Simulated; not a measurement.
# Graphene with a substitutional S in every 14 sites: bands and core levels, part 3 of 3

Aim: core-level components, unfolded bands and work function of graphene with a substitutional S in every 14 sites.

DFT, PBE, plane-wave PAW, default files, scalar-relativistic.

So far, gap on the k-mesh (eV): step 3 (relaxing the atoms) 1.13.

In doubt: the core-hole state may not be the lowest (step 5), which bears on core levels.

**7. Constant-energy maps**

Analysers record intensity over the zone at fixed energy, so the same weights are taken on a square grid of wave vectors.

The input, input.yaml:

```yaml
crystal:
  lattice:
    - [6.1675, 2.1364846711, 0.0]
    - [-4.934, 4.2729693423, 0.0]
    - [0.0, 0.0, 14.6267906313]
  atoms:
    - { symbol: S, position: [0.4759575055, 0.0959854218, 0.5393445431], spin: 0.3 }
    - { symbol: C, position: [0.3796033249, 0.4749641195, 0.4792627997] }
    - { symbol: C, position: [0.0970373331, 0.6207400206, 0.4792972648] }
    - { symbol: C, position: [0.3335527411, 0.663158861, 0.4800654876], spin: 0.3 }
    - { symbol: C, position: [0.6799811497, 0.3516946362, 0.4844777965], spin: 0.3 }
    - { symbol: C, position: [0.04508718, 0.8085066047, 0.4759076755], spin: 0.3 }
    - { symbol: C, position: [0.7635492263, 0.9526979492, 0.4758597259], spin: 0.3 }
    - { symbol: C, position: [0.2202591337, 0.044386654, 0.4845114818], spin: 0.3 }
    - { symbol: C, position: [0.8093175039, 0.7626913399, 0.4686173245] }
    - { symbol: C, position: [0.6193014053, 0.5269184685, 0.4758697815], spin: 0.3 }
    - { symbol: C, position: [0.1855107622, 0.2384674724, 0.4800844933], spin: 0.3 }
    - { symbol: C, position: [0.9088266542, 0.3864882077, 0.4800896863], spin: 0.3 }
    - { symbol: C, position: [0.9512778918, 0.1924173536, 0.4793160078] }
    - { symbol: C, position: [0.5276527503, 0.8919888459, 0.4844555168], spin: 0.3 }
magnetization:
  spin_polarized: true
kpoints:
  mp_grid: { grid: [12, 12, 1] }
scf:
  occupations: { method: fermi_dirac, width: 0.03 }
  n_extra_bands: 11
hamiltonian:
  xc: pbe
  pseudopotentials: { kind: paw }
output:
  forces: true
  write_potential: true
  volumetric_format: []
  eigenstates:
    kpoints:
      - [-0.4093138, 0.1917911, 0.0]
      - [-0.260194, 0.0724954, 0.0]
      - [-0.1110745, -0.0468002, 0.0]
      - [0.0380453, -0.1660959, 0.0]
      - [0.1871647, -0.2853917, 0.0]
      - [0.3362842, -0.4046873, 0.0]
      # [... 305 more points ...]
      - [-0.1491195, 0.1192956, 0.0]
      - [0.0, 0.0, 0.0]
    e_range: [-3.0, 1.5]
    unfold: { supercell_matrix: [[3, 1, 0], [-1, 2, 0], [0, 0, 1]] }
efield:
  axis: 3
  dipole_correction: true
```

Started as:

```bash
$ dft run input.yaml --threads 4 --pin off --max-ram 12288MiB --backend cpu --events-out ev --progress --plain --runs-dir out
```

It took 12 min on 4 threads of Arm Neoverse V1, shared host; peak memory 6.5 GiB; 48 min of CPU time.

A(k, E = +0.00 eV), total over kx and ky. Zero: valence-band maximum; centre [0, 0, 0]; axes [1, 0, 0], [0, 1, 0].

Ten even steps from '_' (0.13 eV⁻¹) to '@' (3.45 eV⁻¹):
```
__________::::..________________......::....______
__________--++--..________......::--++--..________
________..--@@%%==::..........::==%%@@--..________
________..--%%**--::......____..--**%%--..________
________..----::......__________..::--::__________
______....::..____________________..::::__________
______....__________________________......________
______....____________________________......______
______....______________________________........__
____......________________________________..::....
..::::::..________________________________..::::..
==**==....________________________________..==**==
%%@@++..__________________________________..++@@%%
==**==..________________________________....==**==
..::::..________________________________..::::::..
....::..________________________________......____
__........______________________________....______
______......____________________________....______
________......__________________________....______
__________::::..____________________..::....______
__________::--::..__________......::----..________
________..--%%**--..____......::--**%%--..________
________..--@@%%==::..........::==%%@@--..________
________..--++--::......________..--++--__________
______....::......________________..::::__________
```
Columns: kx (Å⁻¹) from -1.82 to 1.82; rows upwards: ky (Å⁻¹) from -1.82 to 1.82.

A(k, E = -0.50 eV), total over kx and ky. Zero: valence-band maximum; centre [0, 0, 0]; axes [1, 0, 0], [0, 1, 0].

Ten even steps from '0' (0.023 eV⁻¹) to '9' (0.354 eV⁻¹):
```
0000256420000122235642100
0000278742012234578742100
0001379985323346899731100
0012379975433224799731000
0112477543221001357620000
0012453222210000135520000
0012321011100000123321000
0013310000000000112233211
0013310000000000011123322
1234210000000000000003542
4575211000000000000003764
7984211000000000000013897
9984110000001000000114899
7983100000000000001124897
4673000000000000001125754
2453000000000000000124321
2233211100000000000133100
1123322110000000000133100
0001233210000011101232100
0000255310000122223542100
0000267531001223457742110
0001379974223345799732100
0011379986433235899731000
0012478754322102478720000
0012465322210000246520000
```
Columns: kx (Å⁻¹) from -1.82 to 1.82; rows upwards: ky (Å⁻¹) from -1.82 to 1.82.

Edge weights, by row:

```csv
state (among the solved points),E (eV),k1,k2,k3,weight
valence top,-0.002,0.3439,0.3281,0,0.8
valence top,-0.002,0.201,0.7566,0,0.042
valence top,-0.002,0.0582,0.1852,0,0.041
valence top,-0.002,0.7724,0.0423,0,0.04
conduction bottom,1.118,0.4882,0.0646,0,0.412
conduction bottom,1.118,0.6311,0.636,0,0.371
conduction bottom,1.118,0.2025,0.9217,0,0.052
conduction bottom,1.118,0.3454,0.4932,0,0.048
```

Levels are drawn here with a half width of 0.15 eV, so heights of A(k,E) don't compare between steps with other widths.

In the map at +0.00 eV the intensity peaks 1.67 Å⁻¹ from the map's centre (the map runs past the first zone), and 12 % of the points pass 30 % of that peak; the grid step of 0.15 Å⁻¹ is coarse against sharp contours.

**8. What came out**

| Quantity | Value |
| --- | --- |
| ionisation potential | 4.14 eV (upper face; lower face 4.65 eV) |
| electron affinity (Kohn–Sham) | 3.01 eV (slab's lowest empty level against the upper vacuum) |
| C core shifts among the listed atoms, from the last listed one | +0.00 to +0.34 eV |

In words: The valence top of graphene with a substitutional S in every 14 sites lies 4.14 eV (upper face; lower face 4.65 eV) below the vacuum and the lowest empty level 3.01 eV below the vacuum of the upper face. Core shifts: C +0.00 to +0.34 eV. Among the sites run, the most bound C 1s level is that of C7 (next shell), bonded to 3 C; the least bound, 0.34 eV shallower, that of C14 (centre), bonded to 2 C and 1 S. These are excitation energies with the electron kept in the cell, so its attraction to the hole, which differs by site, enters the order. At 21.2 eV the valence spectrum has its highest listed peaks within 10.5 eV at 0.1 eV (C 2p), 3.1 eV (C 2p), 4.1 eV (C 2p), 4.5 eV (C 2p) and 6.7 eV (C 2p). At 1486.7 eV the valence spectrum has its highest listed peaks within 21.4 eV at 12.4 eV (C 2s), 15.0 eV (C 2s), 16.5 eV (C 2s), 18.1 eV (C 2s) and 19.5 eV (mixed, S 3s leading). The shell named is the one with most of the intensity, cross sections included, not always the one with most states there. The affinity uses the Kohn–Sham gap, which is too small, so the true affinity is lower and the true ionisation potential usually higher.

[Logs are printed without paths, hosts, clocks, repeated set-up lines and the standing remarks that a program may print on its own settings, such as how far it seeks lower states.]

[Hosts, paths, dates, database ids (printed as entryN), source tags and the programs' standing remarks are cut or masked in the printed files.]

[Maps of the electrostatic potential energy from the program leave out the sawtooth potential of an applied field or a dipole correction, so their vacuum need not be flat; work functions include it.]
